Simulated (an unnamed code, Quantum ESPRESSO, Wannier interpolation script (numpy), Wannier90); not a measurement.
## Turning the moments of free-standing square Co monolayer, spacing 3.0 A

Aim: see how the Hall vector of free-standing square Co monolayer, spacing 3.0 A follows the direction of the moments.

Method: PBE, plane waves, spinors with spin–orbit coupling; Wannier interpolation on the unnamed code's states.

### Step 1. Starting point

The cell holds 1 atom: 1 Co. Cell: a = 3.000 Å, b = 3.000 Å, c = 14.000 Å, α = 90.0°, β = 90.0°, γ = 90.0°. model lattice. Vacuum lies along c.

 

### Step 2. Self-consistent run, the unnamed code

Anomalous and spin Hall currents need spin–orbit coupling here, so the states are spinors from the start. The run fixes the density and the energy scale for the windows of the Wannier step. With the coupling on, the direction of the moments lowers the symmetry and decides which components may be finite. A path through the zone is solved too, as a test for the model.

Starting order: parallel moments, majority spin along (0.00, 0.00, 1.00).

Input file input.yaml:

```yaml
crystal:
  lattice:
    - [3.0, 0.0, 0.0]
    - [0.0, 3.0, 0.0]
    - [0.0, 0.0, 14.0]
  atoms:
    - { symbol: Co, position: [0.0, 0.0, 0.5], spin: 2.0, spin_axis: [0.0, 0.0, 1.0] }
kpoints:
  mp_grid: { grid: [7, 7, 1] }
  band_path:
    path: [[0.0, 0.0, 0.0], [0.0, 0.5, 0.0], [0.5, 0.5, 0.0], [0.0, 0.0, 0.0]]
    npoints: 15
scf:
  occupations: { method: fermi_dirac, width: 0.05 }
  n_extra_bands: 11
  max_iter: 120
hamiltonian:
  xc: pbe
  pseudopotentials: { kind: nc_fr }
magnetization:
  noncollinear: true
  spin_orbit: true
basis:
  ecutwfc: 1040.0
output:
  write_bands: true
  eigenvalues: true
checkpoint:
  write: ck
```

On the command line:

```sh
$ dft run input.yaml --threads 2 --pin off --max-ram 6144MiB --backend cpu --events-out ev --progress --plain --runs-dir out
```

Numbers of over 12 decimals in the logs are rounded to 6 here.

What it wrote:

```text
Warning: basis.ecutwfc = 1040 eV is below the records' recommended 1306.14654 eV, and the density's cutoff is lower with it unless basis.ecutrho_ratio is high enough to keep the records' density cutoff: compare with a run at a higher cutoff
scf.n_extra_bands = 11 over 17 filled bands (N_el = 17.0): the run solves 28 bands
Engine: dft, aarch64-unknown-linux-gnu
Pseudopotentials: kind: nc_fr
[...]
k-point 0: bands = [... 13 lower, -3.5948, -3.5146, -3.0161, -2.0902, -2.0137, -1.6947, -1.0482, -0.8570, ... 7 higher]
  k-point 1: bands = [... 13 lower, -3.7052, -3.5358, -2.9258, -2.2853, -2.0358, -1.6296, -1.1301, -0.4357, ... 7 higher]
  k-point 2: bands = [... 13 lower, -3.7839, -3.5210, -2.6276, -2.6113, -2.0148, -1.4814, -1.3090, 0.6819, ... 7 higher]
  k-point 9: bands = [... 13 lower, -2.6196, -2.5433, -2.5428, -1.5532, -1.1809, 0.7599, 1.0616, 2.5750, ... 7 higher]
[key lines of the parts left out:]
SCF converged after 18 iterations
Magnetization: |M| = 2.0993 μB,  M = (+0.0000, -0.0000, +2.0993) μB
Free energy (F): -4160.498486 eV
Fermi energy:    -2.044052 eV
```

Wall time 45 s (2 threads of Arm Neoverse V2, shared host); peak memory 0.94 GiB; 90 s of CPU time.

This step gave:

* Fermi energy: -2.044 eV
* magnetization: 2.099 μB

The run ends ferromagnetic, in the typed pattern.

The cutoff lies under the one recommended for these potentials, to save time; total energies need not be converged at it.

### Step 3. Overlaps and projections

The dense sums are done on a tight-binding model made from this coarse mesh. The frozen window covers the Fermi energy, where the model has to be best; the outer window reaches high to give the trial orbitals states to project on.

Trial orbitals: Co 4s, Co 4p and Co 3d (18 spinor functions). The windows are counted from the Fermi energy of the run before: outer to 38.0 eV above it, frozen to 3.0 eV.

input.yaml, the sections that differ from step 2:

```yaml
kpoints:
  mp_grid: { grid: [7, 7, 1] }
checkpoint:
  read: ck
  post_process_only: true
output:
  wannier:
    kmesh: [5, 5, 1]
    projections:
      - { species: Co, l: s, shell: 4 }
      - { species: Co, l: p, shell: 4 }
      - { species: Co, l: d, shell: 3 }
    seedname: w
    disentanglement:
      window: [-6.03, 35.96]
      frozen_window: [-6.03, 0.96]
      conv_tol: 1.0e-07
      mix: 1.0
    minimise: true
    conv_tol: 1.0e-05
    max_iter: 1500
    write_tb: true
    ahc: { kmesh: [15, 15, 1], sigma_tolerance_s_per_cm: 25.0 }
# crystal, scf, hamiltonian, magnetization, basis: as in step 2
```

What it wrote:

```text
[...]
Co: the file doesn't list 4p, so it is added from the neutral free atom
[...]
Crystal: 1 atoms, lattice volume = 126.000 Å³
Basis set: ecut = 1040 eV, 9585 PW (Γ)
Bands: 28, of which v1, the nominal top of the filled ones, is band 17 counted from 1 (16 counted from 0)
Symmetry: 8 space group operations + 8 with time reversal
[...]
k-points: 10 of 49 (time reversal used)
[...]
Wannier search: line search 1 of at most 1500: gauge-dependent spread (as the search counts it) 9.0088021 Å², largest recent change 2.4e0 Å² and fall left 2.8e-2 Å² against conv_tol 1.0e-5 Å², 0 stops escaped
WARN: <dir> by an estimate from the overlaps, the levels of the selected subspace lie 0.029 eV from the frozen bands on average, midway between mesh points. Up to 0.02 eV counts as a good interpolation. More projections, another frozen window or a finer output.wannier.kmesh can bring them closer
[key lines of the parts left out:]
Magnetization: |M| = 2.0993 μB,  M = (+0.0000, +0.0000, +2.0993) μB
Free energy (F): -4160.498486 eV
Fermi energy:    -2.044052 eV
```

Elapsed: 4.4 min, on 2 threads; peak memory 2.3 GiB.

Numbers from this step:

- gauge-invariant spread: 14.99 Å²
- total spread: 19.13 Å²
- line searches of the spread: 63
- subspace iterations: 39
- mean miss of frozen states between mesh points: 0.02940 eV

### Step 4. Interpolation on dense meshes

Now the model is summed over the zone. Several meshes show the convergence; the finer ones use the symmetry of the state to skip equivalent points.

A script picks the subspace from the projections, lowers the spread by a short descent, and takes spin and orbital operators from the orthonormalised projections. Pairs of states closer than 0.02 eV are damped in the spin and orbital sums (the key broadening serves the optics alone). Meshes are rounded to multiples of the Wannier mesh, and the results are averaged over the point group, which imposes its zeros and equalities. The tops of the windows are set anew from the energies on the Wannier mesh. The cell holds 14.0 Å along the normal, vacuum included. Logs give S/cm of that cell; tables and results give the sheet's conductance, and components with a current or field along the normal have no meaning. The axis is that of the majority spin, which the programs print as a positive magnetization.

Input file berry.in:

```
seed = w
model = projections
fermi_energy = -2.04405
temperature = 200
threads = 2
electrons = 9
moments = -0.000 -0.000 1.993
meshes = 55 55 1  115 115 1  175 175 1
reduce_mesh = true
outer_window = -6.03 35.82
frozen_window = -6.03 0.96
subspace_iterations = 15
spread_steps = 150
start = atomic
broadening = 0.1
plane = -0.5 -0.5 -0.0  1 0 0  0 1 0
plane_points = 61
node_window = 0.2
node_mesh = 14
tight_binding_limit = true
bands_file = bands.tsv
path = 0 0 0  0 0.5 0  0.5 0.5 0  0 0 0
check_window = 1.5
```

On the command line:

```sh
$ python berry.py berry.in
```

What it wrote:

```text
Wannier interpolation of Berry-phase quantities

 bands 154, functions 18, k-points 25 (5 5 1), neighbours 6
 states in the outer window: 117 to 145; frozen: 12 to 14
 subspace: Omega_I = 14.2974 A^2 after 15 iterations; least singular value of the projections 2.06e-01; spread descent 27 steps; share on the trial orbitals 0.9655
 total spread 23.1402 A^2
   n      centre (A)                     spread (A^2)
   1    0.0000    0.0000    7.0000     2.0280
   2    0.0000    0.0000    7.0000     2.0595
   3    0.0000    0.0000    7.0000     3.2658
   4    0.0000    0.0000    7.0000     2.9777
   5    0.0000    0.0000    7.0000     1.8556
   6    0.0000    0.0000    7.0000     1.9257
[...]
sums are averaged over 16 operations of the point group (8 with time reversal)
 Fermi level of the model for 9 electrons at 200 K: -2.0647 eV (-21 meV from the typed one)

 bands on the path within 1.5 eV of the Fermi level: miss against the run's own, r.m.s. 39.0 meV, largest 367 meV (602 levels)
 model ready after 3 s

 anomalous Hall conductivity at the Fermi level (S/cm)
   mesh            T = 0: yz          zx          xy    |  T: yz          zx          xy       seconds   points summed
   55   55    1          0.0         0.0       113.4  |         0.0         0.0        99.7       0.7      3025
  115  115    1          0.0         0.0       116.8  |         0.0         0.0       100.8       0.5      1950
  175  175    1          0.0         0.0       118.9  |         0.0         0.0       100.3       1.0      4275
 mesh 55 55 1: spin Hall z:xy x:yz y:zx      35.5       0.5       4.9; orbital     265.8       4.0     -16.8; Nernst   0.000   0.000   0.415
 mesh 115 115 1: spin Hall z:xy x:yz y:zx      35.4       0.5       5.1; orbital     266.3       3.9     -16.7; Nernst   0.000   0.000   0.425
 mesh 175 175 1: spin Hall z:xy x:yz y:zx      35.2       0.5       5.1; orbital     266.7       3.9     -16.7; Nernst   0.000   0.000   0.438
 without the off-diagonal position elements, mesh 115 115 1, at T:         0.0         0.0       102.5
 largest part removed by the averaging on the shifted mesh 55 55 1 (noise of model and mesh): ahc 0, shc 2, ohc 1

 at the Fermi level, T = 200 K: states below 9.000, density of states 4.316 /eV a cell
 anomalous Nernst conductivity yz zx xy (A/(m K)):     0.000     0.000     0.438
 plasma energies xx yy zz (eV):    3.268    3.268    0.000
 spin moment of the model (muB):    0.000    0.000    2.196
 orbital moment about the atoms (muB):   0.0000   0.0000   0.2456
 spin Hall conductivity ((hbar/e) S/cm); rows current, columns field
   x         0.0        0.0        0.0
             0.0        0.0        0.5
             0.0       -5.1        0.0
   y         0.0        0.0       -0.5
             0.0        0.0        0.0
             5.1        0.0        0.0
   z         0.0       35.2        0.0
           -35.2        0.0        0.0
             0.0        0.0        0.0
 orbital (atom-centred) Hall conductivity ((hbar/e) S/cm); rows current, columns field
   x         0.0        0.0        0.0
             0.0        0.0        3.9
             0.0       16.7        0.0
   y         0.0        0.0       -3.9
             0.0        0.0        0.0
           -16.7        0.0        0.0
   z         0.0      266.7        0.0
          -266.7        0.0        0.0
             0.0        0.0        0.0
[...]
curvature map on 61 x 61 points: largest |Omega| x y z (A^2)        0.0        0.0       27.3

 touching points of neighbouring bands within 0.2 eV: 6 found (0 s; the search isn't exhaustive)
    k (fractional)              lower band  E-EF (eV)  Chern number
   0.3699   0.2205   0.0000        9      -0.151 line or unresolved
   0.2205   0.3699   0.0000        9      -0.151 line or unresolved
   0.3713  -0.1866   0.0000        9      -0.150 line or unresolved
  -0.1866   0.3713   0.0000        9      -0.150 line or unresolved
  -0.4210  -0.1136   0.0000        9       0.148 line or unresolved
  -0.1136  -0.4210   0.0000        9       0.148 line or unresolved

 done after 7 s
```

Elapsed: 7.2 s, on 2 threads; peak memory 0.31 GiB.

Counting electrons on the dense mesh moves the Fermi energy by -21 meV from the typed one; the mesh and smearing of the self-consistent run and the miss of the model all enter. All sums of the script use the moved value.

The model follows the run's bands within 1.5 eV of the Fermi energy to 39 meV r.m.s. and 367 meV at worst, inside the 50 and 400 meV that were set as limits.

On the meshes from coarse to fine the Hall conductance at 200 K reads 0.360, 0.364 and 0.362 e²/h. The last step changes it by under 1 %, so at the Fermi energy the sum has settled for this model.

On the meshes from coarse to fine the spin Hall component z:xy at 200 K reads 0.128, 0.128 and 0.127 (hbar/e) e²/h. The last step changes it by under 1 %, so at the Fermi energy the sum has settled for this model.

T = 200 K, mesh [175, 175, 1]. The anomalous Hall conductivity, xy by shift of the Fermi energy, zero at the neutral filling:

shift of the Fermi energy (eV), anomalous Hall conductivity, xy (e²/h) and a bar from the least value:
```
    -1.50      -0.73 ########
    -1.35      -0.15 #############
    -1.20      -0.12 ##############
    -1.05      -0.12 ##############
    -0.95      -0.14 ##############
    -0.80      -0.17 #############
    -0.65      -0.19 #############
    -0.50      -0.97 ######
    -0.35      -0.94 ######
    -0.20      -1.64 
    -0.05       0.37 ##################
     0.00       0.36 ##################
     0.05       0.14 ################
     0.20       0.14 ################
     0.35       0.25 #################
     0.50       0.58 ####################
     0.65       1.68 ##############################
     0.80       0.27 #################
     0.95       0.19 #################
     1.05       0.14 ################
     1.20       0.10 ################
     1.35       0.07 ###############
     1.50       0.06 ###############
```

T = 200 K, mesh [175, 175, 1]. Table of spin Hall conductivity, z:xy by shift of the Fermi energy, zero at the neutral filling:

| shift of the Fermi energy (eV) | spin Hall conductivity, z:xy ((hbar/e) e²/h) |
| --- | --- |
| -1.50 | 0.094 |
| -1.40 | 0.009 |
| -1.35 | 0.021 |
| -1.25 | 0.018 |
| -1.20 | 0.013 |
| -1.10 | 0.002 |
| -1.00 | -0.011 |
| -0.95 | -0.018 |
| -0.85 | -0.037 |
| -0.75 | -0.074 |
| -0.70 | -0.124 |
| -0.60 | -0.199 |
| -0.55 | -0.387 |
| -0.45 | -0.451 |
| -0.35 | -0.486 |
| -0.30 | -0.702 |
| -0.20 | -0.821 |
| -0.10 | -0.058 |
| -0.05 | 0.143 |
| 0.00 | 0.127 |
| 0.05 | 0.018 |
| 0.10 | 0.027 |
| 0.20 | 0.083 |
| 0.30 | 0.118 |
| 0.35 | 0.141 |
| 0.45 | 0.219 |
| 0.55 | 0.507 |
| 0.60 | 0.826 |
| 0.70 | 0.336 |
| 0.75 | 0.178 |
| 0.85 | 0.146 |
| 0.95 | 0.108 |
| 1.00 | 0.094 |
| 1.10 | 0.073 |
| 1.20 | 0.059 |
| 1.25 | 0.052 |
| 1.35 | 0.043 |
| 1.40 | 0.041 |
| 1.50 | 0.039 |

### Step 5. The state with spin–orbit coupling, the unnamed code

The moments are set along another axis, and the chain is run anew.

Starting order: parallel moments, majority spin along (1.00, 0.00, 0.00).

input.yaml, the sections that differ from step 3:

```yaml
crystal:
  lattice:
    - [3.0, 0.0, 0.0]
    - [0.0, 3.0, 0.0]
    - [0.0, 0.0, 14.0]
  atoms:
    - { symbol: Co, position: [0.0, 0.0, 0.5], spin: 2.0, spin_axis: [1.0, 0.0, 0.0] }
kpoints:
  mp_grid: { grid: [7, 7, 1] }
  band_path:
    path: [[0.0, 0.0, 0.0], [0.0, 0.5, 0.0], [0.5, 0.5, 0.0], [0.0, 0.0, 0.0]]
    npoints: 15
output:
  write_bands: true
  eigenvalues: true
checkpoint:
  write: ck
# scf, hamiltonian, magnetization, basis: as in step 3
```

On the command line:

```sh
$ dft run input.yaml --threads 2 --pin off --max-ram 6144MiB --backend cpu --events-out ev --progress --plain --runs-dir out
```

What it wrote:

```text
[...]
Crystal: 1 atoms, lattice volume = 126.000 Å³
Basis set: ecut = 1040 eV, 9585 PW (Γ)
Bands: 28, of which v1, the nominal top of the filled ones, is band 17 counted from 1 (16 counted from 0)
Symmetry: 4 space group operations + 4 with time reversal
[...]
k-points: 16 of 49
Projection manifold: j_resolved (fully-relativistic pseudo-atomic orbitals)
[...]
k-point 0: bands = [... 13 lower, -3.5565, -3.5532, -3.0185, -2.0560, -2.0526, -1.6955, -1.0490, -0.8575, ... 7 higher]
  k-point 1: bands = [... 13 lower, -3.6941, -3.5481, -2.9275, -2.2793, -2.0421, -1.6344, -1.1309, -0.4367, ... 7 higher]
  k-point 2: bands = [... 13 lower, -3.7889, -3.5281, -2.6471, -2.5878, -2.0183, -1.4875, -1.3100, 0.6807, ... 7 higher]
  k-point 15: bands = [... 13 lower, -2.6009, -2.5749, -2.5193, -1.5585, -1.1875, 0.7601, 1.0601, 2.5759, ... 7 higher]
[key lines of the parts left out:]
SCF converged after 23 iterations
Magnetization: |M| = 2.1011 μB,  M = (+2.1011, +0.0000, +0.0000) μB
Free energy (F): -4160.498342 eV
Fermi energy:    -2.047916 eV
```

It took 64 s on 2 threads; peak memory 0.98 GiB; 2.1 min of CPU time.

This step gave:

- Fermi energy: -2.048 eV
- magnetization: 2.101 μB

The run ends ferromagnetic, in the typed pattern.

### Step 6. Wannier functions

The Wannier step is made anew for this run.

Trial orbitals: Co 4s, Co 4p and Co 3d (18 spinor functions). The windows are counted from the Fermi energy of the run before: outer to 38.0 eV above it, frozen to 3.0 eV.

input.yaml, the sections that differ from step 5:

```yaml
kpoints:
  mp_grid: { grid: [7, 7, 1] }
checkpoint:
  read: ck
  post_process_only: true
output:
  wannier:
    kmesh: [5, 5, 1]
    projections:
      - { species: Co, l: s, shell: 4 }
      - { species: Co, l: p, shell: 4 }
      - { species: Co, l: d, shell: 3 }
    seedname: w
    disentanglement: { window: [-6.03, 35.95], frozen_window: [-6.03, 0.95] }
# crystal, scf, hamiltonian, magnetization, basis: as in step 5
```

What it wrote:

```text
[...]
Co: the file doesn't list 4p, so it is added from the neutral free atom
[...]
Crystal: 1 atoms, lattice volume = 126.000 Å³
Basis set: ecut = 1040 eV, 9585 PW (Γ)
Bands: 28, of which v1, the nominal top of the filled ones, is band 17 counted from 1 (16 counted from 0)
Symmetry: 4 space group operations + 4 with time reversal
[...]
k-points: 16 of 49
[...]
--- Band table (eV; the first three rows and the last of 16) ---
  k-point 0: bands = [... 13 lower, -3.5565, -3.5532, -3.0185, -2.0560, -2.0526, -1.6955, -1.0490, -0.8575, ... 7 higher]
  k-point 1: bands = [... 13 lower, -3.6941, -3.5481, -2.9275, -2.2793, -2.0421, -1.6344, -1.1309, -0.4367, ... 7 higher]
  k-point 2: bands = [... 13 lower, -3.7889, -3.5281, -2.6471, -2.5878, -2.0183, -1.4875, -1.3100, 0.6807, ... 7 higher]
  k-point 15: bands = [... 13 lower, -2.6009, -2.5749, -2.5193, -1.5585, -1.1875, 0.7601, 1.0601, 2.5759, ... 7 higher]
[key lines of the parts left out:]
Magnetization: |M| = 2.1011 μB,  M = (+2.1011, -0.0000, +0.0000) μB
Free energy (F): -4160.498342 eV
Fermi energy:    -2.047916 eV
```

It took 5.6 min on 2 threads; peak memory 2.4 GiB; 11 min of CPU time.

The run wrote the overlaps, projections and energies for the next step.

(Continued in part 2 of 2.)

[Logs and program files are shortened in this print: banners, set-up blocks, solver, clock and traceback lines can be left out without a mark of their own.]

[Logs are printed without paths, hosts, clocks, repeated set-up lines and the standing remarks that a program may print on its own settings, such as how far it seeks lower states.]

[Hosts, paths, dates, database ids (printed as entryN), source tags and the programs' standing remarks are cut or masked in the printed files.]

[Where a cell is said to come from a database of computed structures, the database is the Materials Project.]

[Lattice constants of own cells that a recipe calls measured were typed without a cited source.]

[This study's Quantum ESPRESSO runs used version 7.5.]
